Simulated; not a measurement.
**Bands, cutoff and cost in G0W0 for WSeS (2H monolayer)**

Wanted: a G0W0 gap for WSeS (2H monolayer) that is converged in bands and cutoff, or an estimate of the limit.

Method: G0W0 on LDA, plane waves, PAW; PAW set soft_1.

## Step 1: Set-up

The cell holds 3 atoms: 1 W, 1 S and 1 Se. Cell: a = 3.185 Å, b = 3.185 Å, c = 29.700 Å, α = 90.0°, β = 90.0°, γ = 120.0°. Vacuum lies along c.

The structure was relaxed with LDA. The runs that relaxed it are not among those shown. Spin-orbit coupling is left out unless a step names it. The Coulomb interaction is cut off across the vacuum.

## Step 2: 97 empty bands, screening to 30 eV

Now the one-shot GW correction: screening in the RPA, then the self-energy of the levels asked for. This step takes PAW set soft_1 files.

input.yaml

```yaml
crystal:
  lattice:
    - [3.1853897132, 0.0, 0.0]
    - [-1.5926948566, 2.7586284126, 0.0]
    - [0.0, 0.0, 29.7]
  atoms:
    - { symbol: W, position: [0.3333333333, 0.6666666667, 0.5028869864] }
    - { symbol: S, position: [0.6666666667, 0.3333333333, 0.5543018552] }
    - { symbol: Se, position: [0.6666666667, 0.3333333333, 0.4456981448] }
  periodic: [true, true, false]
kpoints:
  mp_grid: { grid: [6, 6, 1] }
hamiltonian:
  xc: lda
  pseudopotentials: { kind: paw, paw: { folder: soft_1 }, xc_functional: pbe }
scf:
  occupations: { method: fixed }
gw:
  n_empty_bands: 97
  ecut_chi: 30
  qp_bands: [v2, c2]
  qp_kpoints: band_edges
  screening: { model: contour_deformation }
```

Launch:

```
> dft run input.yaml --threads 4 --pin off --max-ram 17510MiB --backend cpu --events-out ev --progress --plain --runs-dir out
```

Numbers of over 12 decimals in the logs are rounded to 6 here.

Output:

```text
Engine: dft, aarch64-unknown-linux-gnu
Pseudopotentials: kind: paw
Pseudopotential: W, paw, valence charge 14, recommended cutoff 420 eV (normal), soft_1/W.paw
Pseudopotential: S, paw, valence charge 6, recommended cutoff 420 eV (normal), soft_1/S.paw
Pseudopotential: Se, paw, valence charge 16, recommended cutoff 420 eV (normal), soft_1/Se.paw
Functional definition: SPW92
  exchange = slater_x
  correlation = pw_c
Crystal: 3 atoms, lattice volume = 260.983 Å³
Basis set: ecut = 420 eV, 5127 PW (Γ)
Bands: 22, of which v1, the nominal top of the filled ones, is band 18 counted from 1 (17 counted from 0)
Symmetry: 6 space group operations
Space group: P3m1 (ITA 156), of the structure as read, at distance tolerance 6.4e-5 Å
k-points: 7 of 36 (time reversal used)
Non-local potential: W, projectors of the file, l = 0: 3, l = 1: 2, l = 2: 2, l = 3: 1
Non-local potential: S, projectors of the file, l = 0: 2, l = 1: 2, l = 2: 1
Non-local potential: Se, projectors of the file, l = 0: 2, l = 1: 2, l = 2: 3, l = 3: 1
PAW form: soft (Blöchl's): semilocal exchange-correlation on the pseudo side does not see the compensation charge
PAW frozen core: W, regenerated for the run's functional, and the local potential with it (the file was generated under x = pbe(κ = 0.804, μ = 0.219515), c = pbe(β = 0.066725))
PAW frozen core: S, regenerated for the run's functional, and the local potential with it (the file was generated under x = pbe(κ = 0.804, μ = 0.219515), c = pbe(β = 0.066725))
PAW frozen core: Se, regenerated for the run's functional, and the local potential with it (the file was generated under x = pbe(κ = 0.804, μ = 0.219515), c = pbe(β = 0.066725))
PAW one-centre angular grid: W, 590 points (default); XC on 64 Gauss nodes
PAW one-centre angular grid: S, 110 points (default); XC on 64 Gauss nodes
PAW one-centre angular grid: Se, 590 points (default); XC on 64 Gauss nodes
Initial density: superposition of atomic densities (neutral atoms: chi_scale 0, normalization atom)
Initial wavefunctions: pseudopotential atomic-orbital guess
Functional: x = slater, c = lda
SCF iter   1: F=—  HF=-16386.092930 eV  |F-HF|=—  |Δ(HF+E_count)|=         —  Δρ=1.80e-2  dr2=1.57e0  ethr=3.10e-3  ⟨swp⟩=7.4  Hψ=894  notcnv=0  defer=12
preconditioner: auto → Resta (q_TF=auto, 1.961 Å⁻¹)  ε∞=2.2  [insulator: Δε(μ)=1.795 eV  Ē_g=8.906 eV  n_scr=18 (ndim 8)  ℏωp=9.8 eV  f_vac=0.758  ε∞_Penn≈2.2  vacuum switching on, ρ_ref=5.8e-3 e/Å³]
SCF iter   2: F=—  HF=-16385.765316 eV  |F-HF|=—  |Δ(HF+E_count)|=   3.28e-1  Δρ=9.91e-3  dr2=1.08e0  ethr=3.10e-3  ⟨swp⟩=4.3  Hψ=326  notcnv=0  defer=13
SCF iter   3: F=—  HF=-16385.752917 eV  |F-HF|=—  |Δ(HF+E_count)|=   1.24e-2  Δρ=7.03e-3  dr2=1.22e0  ethr=3.01e-3  ⟨swp⟩=4.3  Hψ=263  notcnv=0  defer=12
SCF iter   4: F=—  HF=-16385.633323 eV  |F-HF|=—  |Δ(HF+E_count)|=   1.20e-1  Δρ=2.28e-3  dr2=8.41e-3  ethr=3.01e-3  ⟨swp⟩=3.1  Hψ=252  notcnv=0  defer=11
SCF iter   5: F=—  HF=-16385.641755 eV  |F-HF|=—  |Δ(HF+E_count)|=   8.43e-3  Δρ=1.10e-3  dr2=1.36e-2  ethr=2.34e-5  ⟨swp⟩=5.0  Hψ=435  notcnv=0  defer=14
SCF iter   6: F=—  HF=-16385.639347 eV  |F-HF|=—  |Δ(HF+E_count)|=   2.41e-3  Δρ=3.06e-4  dr2=4.10e-4  ethr=2.34e-5  ⟨swp⟩=3.7  Hψ=286  notcnv=0  defer=14
SCF iter   7: F=—  HF=-16385.639349 eV  |F-HF|=—  |Δ(HF+E_count)|=   2.70e-6  Δρ=1.32e-4  dr2=1.31e-4  ethr=1.14e-6  ⟨swp⟩=3.3  Hψ=369  notcnv=0  defer=14
SCF iter   8: F=—  HF=-16385.639342 eV  |F-HF|=—  |Δ(HF+E_count)|=   7.28e-6  Δρ=1.07e-4  dr2=7.60e-5  ethr=3.63e-7  ⟨swp⟩=3.7  Hψ=307  notcnv=0  defer=14
SCF iter   9: F=—  HF=-16385.639333 eV  |F-HF|=—  |Δ(HF+E_count)|=   8.72e-6  Δρ=3.95e-5  dr2=1.17e-5  ethr=2.11e-7  ⟨swp⟩=2.1  Hψ=184  notcnv=0  defer=14
SCF iter  10: F=—  HF=-16385.639332 eV  |F-HF|=—  |Δ(HF+E_count)|=   8.70e-7  Δρ=7.09e-6  dr2=6.51e-7  ethr=3.24e-8  ⟨swp⟩=3.1  Hψ=258  notcnv=0  defer=14
SCF iter  11: F=-16385.639332 eV  HF=-16385.639332 eV  |F-HF|=5.65e-8  |Δ(HF+E_count)|=   2.55e-8  Δρ=3.99e-6  dr2=6.30e-8  ethr=2.78e-10  ⟨swp⟩=10.3  Hψ=1082  notcnv=0
SCF 1 converged in 11 iterations: F = -16385.639332 eV  dr2 = 6.30e-8
  greatest PAW one-centre occupation: 1.000 electrons in one spin orbital (limit 2), on the Se atom at site 2 (counted from 0), in its partial waves of l = 2
NSCF: frozen V_eff on 7 k-points
G₀W₀ screening: q 1/7
[... further progress lines ...]
SCF converged after 11 iterations
Free energy (F): -16385.639332 eV
Harris-Foulkes:  -16385.639332 eV  (|F-HF|=5.65e-8)
Internal energy: -16385.639332 eV  (E = F + TS)
E sigma→0 (E₀):  -16385.639332 eV
Fermi energy:    -5.669218 eV
--- Per-component energies (eV) ---
  E_band       = -1152.595168
  E_kinetic    = 643.207342
  E_local      = -82685.927534  (includes V_loc(G=0)·N_el)
  E_nonlocal   = -334.118420
  E_hartree    = 41001.471129
  E_xc         = -440.290659
  E_vxc        = -406.932275  (∫ρ·V_xc dr)
  E_paw        = -10947.187474  (= ΣΔE_a)
  E_vpaw       = -371.758962  (= ΣTr[D̂ρ^β])
  E_aug_tail   = -0.000210  (compensation charges beyond the density's cutoff)
  E_ewald      = 36374.552689
  E_core_change = 2.653807  (= ΣΔE_core)
  E_smearing   = -0.000000  (= −TS)
  E_closure    = 0.000000  (closes the sum)
  Σ components = -16385.639332   (vs F -16385.639332, Δ=0.00e0)
--- Band table (eV; the first three rows and the last of 7) ---
  k-point 0: bands = [... 14 lower, -7.9917, -6.8838, -6.8838, -5.8336, -2.5550, -2.5550, -2.2731, -2.2731]
  k-point 1: bands = [... 14 lower, -8.1109, -7.3272, -7.0445, -6.0642, -3.4054, -2.7643, -2.7438, -1.8452]
  k-point 2: bands = [... 14 lower, -8.5933, -7.6514, -6.8679, -6.8597, -3.3201, -3.0536, -2.0122, -1.0597]
  k-point 6: bands = [... 14 lower, -9.4485, -8.9881, -8.0050, -5.6692, -3.7876, -2.5710, -1.6775, -0.0858]
--- G₀W₀: contour deformation, 6 samples at zero and on the imaginary axis and 2 off it, 36 q-points, 97 empty bands' worth ---
  eigenvalues of the whole cell's RPA ε∞ on this k-mesh (on a slab, of 1 + 4πα/V) = 1.1741, 4.0203, 4.0203; static W/v taken at q = 0 is 0.459174
  bands read: the sum over 115 bands ends inside a degenerate multiplet in 1 slot, whose members it reads at an even weight; the widest, k=0: bands 115 to 116 (counted from 1) at 1/2 each
  gw.qp_kpoints: band_edges: 7 of 7 stored k-points solved, in 1 pass; an edge of the gap read off the rows below is read off those points alone
  `?` marks the rows in doubt; gw_qp.tsv's column doubts and the gw_qp event give each row's grounds
    ik  band        ε_KS         Σx   Σc(E_QP)       V_xc       Z   E_QP_lin       E_QP  E_QP is
     0    17     -6.8838   -20.2548     1.8140   -18.9767  0.7475    -6.3539    -6.3479  root
     0    18     -5.8336   -18.0431     1.2760   -17.1770  0.7461    -5.4270    -5.4237  root
     0    19     -2.5550   -13.8165    -3.5170   -18.6593  0.7459    -1.1526    -1.2292  root
     0    20     -2.5550   -13.8165    -3.5170   -18.6593  0.7459    -1.1526    -1.2292  root
     1    17     -7.0445   -18.2614     2.3016   -16.1412  0.7483    -6.8640    -6.8632  root
     1    18     -6.0642   -18.7894     1.5058   -17.7237  0.7429    -5.6281    -5.6242  root
     1    19     -3.4054   -12.7861    -3.1934   -17.1667  0.7552    -2.1652    -2.2183  root
     1    20     -2.7643   -13.5172    -3.6289   -18.4540  0.7531    -1.3858    -1.4564  root
     2    17     -6.8679   -19.4107     2.2176   -17.5630  0.7464    -6.5012    -6.4980  root
     2    18     -6.8597   -18.5651     1.8367   -17.1073  0.7353    -6.4844    -6.4808  root
     2    19     -3.3201   -13.3830    -3.4582   -18.0604  0.7486    -2.0409    -2.1010  root
     2    20     -3.0536   -15.3896    -3.5528   -20.3077  0.7408    -1.6042    -1.6884  root
     3    17     -6.5722   -18.0574     1.8597   -16.4777  0.7459    -6.2940    -6.2922  root
     3    18     -6.5442   -18.7902     2.2215   -16.8764  0.7523    -6.2386    -6.2365  root
     3    19     -2.8089   -16.7085    -3.9871   -22.1465  0.7323    -1.2476    -1.3581  root ?
     3    20     -2.5401   -14.3259    -3.9820   -19.5839  0.7315    -1.1834    -1.2639  root
     4    17     -7.0422   -18.7365     2.3992   -16.5504  0.7448    -6.8302    -6.8291  root
     4    18     -6.3677   -19.3943     1.7823   -18.0653  0.7412    -5.9188    -5.9143  root
     4    19     -3.8400   -13.0522    -3.0900   -17.3177  0.7562    -2.6177    -2.6645  root
     4    20     -2.9389   -14.4563    -3.6928   -19.4860  0.7430    -1.5194    -1.6020  root
     5    17     -7.6358   -19.0779     2.7892   -16.4295  0.7298    -7.4956    -7.4950  root
     5    18     -6.1809   -18.7447     1.4648   -17.7625  0.7464    -5.7029    -5.6982  root
     5    19     -3.2340   -14.5541    -3.3738   -19.1978  0.7453    -1.8971    -1.9640  root
     5    20     -2.4291   -15.9041    -4.1793   -21.4907  0.7274    -0.9116    -1.0218  root ?
     6    17     -8.0050   -19.7568     2.9688   -16.9547  0.7158    -7.8392    -7.8383  root
     6    18     -5.6692   -18.7283     0.9884   -18.3149  0.7497    -5.0998    -5.0941  root
     6    19     -3.7876   -15.6618    -3.1869   -20.2330  0.7491    -2.3296    -2.4034  root
     6    20     -2.5710   -12.3652    -3.7458   -17.3404  0.7502    -1.2802    -1.3416  root
```

Wall time 16 s (4 threads of Arm Neoverse V2, shared host); peak memory 0.9 GiB; 57 s of CPU time.

Numbers from this step:

- bands summed: 115
- plane waves in the screening matrix: 117
- q-points in the mesh: 36
- G0W0 gap on the mesh: 2.430 eV
- k of the valence top: 0.3333, 0.3333, 0
- k of the conduction bottom: 0.1667, 0.1667, 0
- starting gap on the mesh: 1.829 eV
- Z at the valence top: 0.7497
- Z at the conduction bottom: 0.7562
- least direct G0W0 gap on the computed points: 2.691 eV

The gap on the mesh goes from 1.83 eV to 2.43 eV, a correction of +0.60 eV. Between the two edge states, bare exchange in place of the xc potential would open the gap by 4.68 eV, and correlation takes back 4.08 eV.

## Step 3: 241 empty bands, screening to 55 eV

Another rung: the empty bands reach about as high as the screening cutoff, so the two stay in balance.

Edit input.yaml of step 2 so:

```diff
@@ -17,5 +17,6 @@
   occupations: { method: fixed }
+  convergence: { dr2_threshold: 1.0e-10 }
 gw:
-  n_empty_bands: 97
-  ecut_chi: 30
+  n_empty_bands: 241
+  ecut_chi: 55.0
   qp_bands: [v2, c2]
```

Output:

```text
[...]
Crystal: 3 atoms, lattice volume = 260.983 Å³
Basis set: ecut = 420 eV, 5127 PW (Γ)
Bands: 22, of which v1, the nominal top of the filled ones, is band 18 counted from 1 (17 counted from 0)
Symmetry: 6 space group operations
[...]
k-points: 7 of 36 (time reversal used)
[...]
SCF iter   1: F=—  HF=-16386.092930 eV  |F-HF|=—  |Δ(HF+E_count)|=         —  Δρ=1.80e-2  dr2=1.57e0  ethr=3.10e-3  ⟨swp⟩=7.4  Hψ=894  notcnv=0  defer=12
[...]
SCF iter  15: F=-16385.639332 eV  HF=-16385.639332 eV  |F-HF|=5.09e-11  |Δ(HF+E_count)|=  1.09e-10  Δρ=6.85e-8  dr2=1.65e-11  ethr=1.00e-12  ⟨swp⟩=10.9  Hψ=869  notcnv=0
SCF 1 converged in 15 iterations: F = -16385.639332 eV  dr2 = 1.65e-11
[...]
NSCF: frozen V_eff on 7 k-points
G₀W₀ screening: q 1/7
[... further progress lines ...]
SCF converged after 15 iterations
Free energy (F): -16385.639332 eV
[...]
Internal energy: -16385.639332 eV  (E = F + TS)
E sigma→0 (E₀):  -16385.639332 eV
Fermi energy:    -5.669062 eV
[...]
--- Band table (eV; the first three rows and the last of 7) ---
  k-point 0: bands = [... 14 lower, -7.9916, -6.8837, -6.8837, -5.8335, -2.5549, -2.5549, -2.2730, -2.2730]
  k-point 1: bands = [... 14 lower, -8.1109, -7.3271, -7.0445, -6.0640, -3.4053, -2.7641, -2.7436, -1.8451]
  k-point 2: bands = [... 14 lower, -8.5932, -7.6513, -6.8678, -6.8595, -3.3199, -3.0535, -2.0121, -1.0596]
  k-point 6: bands = [... 14 lower, -9.4484, -8.9880, -8.0049, -5.6691, -3.7875, -2.5709, -1.6773, -0.0857]
[...]
0    17     -6.8837   -20.2547     1.4788   -18.9766  0.7399    -6.6839    -6.6830  root
     0    18     -5.8335   -18.0430     0.9728   -17.1770  0.7394    -5.7269    -5.7267  root
     0    19     -2.5549   -13.8165    -3.8397   -18.6593  0.7370    -1.5162    -1.5518  root
     0    20     -2.5549   -13.8165    -3.8397   -18.6593  0.7370    -1.5162    -1.5518  root
     1    17     -7.0445   -18.2614     2.0256   -16.1412  0.7415    -7.1393    -7.1391  root
     1    18     -6.0640   -18.7894     1.1918   -17.7237  0.7355    -5.9383    -5.9379  root
     1    19     -3.4053   -12.7861    -3.4781   -17.1667  0.7482    -2.4769    -2.5027  root
     1    20     -2.7641   -13.5172    -3.9292   -18.4541  0.7456    -1.7220    -1.7565  root
[...]
6    17     -8.0049   -19.7568     2.7104   -16.9547  0.7086    -8.0969    -8.0965  root
     6    18     -5.6691   -18.7282     0.6363   -18.3149  0.7419    -5.4469    -5.4460  root
     6    19     -3.7875   -15.6618    -3.5430   -20.2330  0.7410    -2.7274    -2.7593  root
     6    20     -2.5709   -12.3651    -4.0243   -17.3404  0.7439    -1.5882    -1.6199  root
```

Elapsed: 53 s, on 4 threads; peak memory 1.9 GiB.

This step gave:

| Property | Result |
| --- | --- |
| bands summed | 259 |
| plane waves in the screening matrix | 209 |
| q-points in the mesh | 36 |
| G0W0 gap on the mesh | 2.494 eV |
| k of the valence top | 0.3333, 0.3333, 0 |
| k of the conduction bottom | 0.1667, 0.1667, 0 |
| starting gap on the mesh | 1.829 eV |
| Z at the valence top | 0.7419 |
| Z at the conduction bottom | 0.7494 |
| least direct G0W0 gap on the computed points | 2.687 eV |

Against the run with 6×6×1 mesh, 97 empty bands, screening to 30 eV, PAW set soft_1 files, the gap moves by +0.06 eV.

## Step 4: The runs together

Times are wall times on 4 threads of Arm Neoverse V2, shared host, good to a factor of about two.

```tsv
mesh	files	frequency	bands summed	cutoff (eV)	start (eV)	G0W0 (eV)	time	host memory (GiB)
6×6×1	PAW set soft_1	contour deformation	115	30	1.829	2.430	16 s	0.90
6×6×1	PAW set soft_1	contour deformation	259	55	1.829	2.494	53 s	1.9
```

How the two edges are built up, in eV (the quasiparticle level is the starting level plus Σx plus Σc less Vxc):

```tsv
run	edge	start	Σx	Σc	Vxc	Z	QP
115 bands	valence top	-5.67	-18.73	0.99	-18.31	0.75	-5.09
115 bands	conduction bottom	-3.84	-13.05	-3.09	-17.32	0.76	-2.66
259 bands	valence top	-5.67	-18.73	0.64	-18.31	0.74	-5.45
259 bands	conduction bottom	-3.84	-13.05	-3.38	-17.32	0.75	-2.95
```

## Step 5: Results

```json
{"115 bands, 30 eV": "2.430 eV", "259 bands, 55 eV": "2.494 eV", "estimated limit in bands and cutoff": "2.55 eV", "mesh and start": "6×6×1, LDA"}
```

In words: A line in one over the bands through the two rungs gives 2.55 eV, +0.05 eV from the top rung; with two points alone it is an unchecked estimate. The rungs stand 0.12 eV (115 bands) and 0.05 eV (259 bands) from it. From 115 to 259 bands the gap moves by +0.06 eV while the time grows 3.4-fold. Σc changes by −0.35 eV at the valence top and −0.29 eV at the conduction bottom, so the levels themselves move more than the gap between them. The mesh in the plane is coarse for a sheet; gap and any exciton binding can still move on denser ones. The many-body steps are scalar-relativistic: spin-orbit coupling is not in them.

[Paths, hosts, dates, memory and timing lines, banners, echoed tables and standing remarks are left out of the program output.]

[Logs are printed without paths, hosts, clocks, repeated set-up lines and the standing remarks that a program may print on its own settings, such as how far it seeks lower states.]

[Runs of the session that timed out or met a known fault of the program may be left out.]

[Cells called generated may have been cut or substituted from an entry of the Crystallography Open Database or the Materials Project.]

[Hosts, paths, dates, database ids (printed as entryN), source tags and the programs' standing remarks are cut or masked in the printed files.]
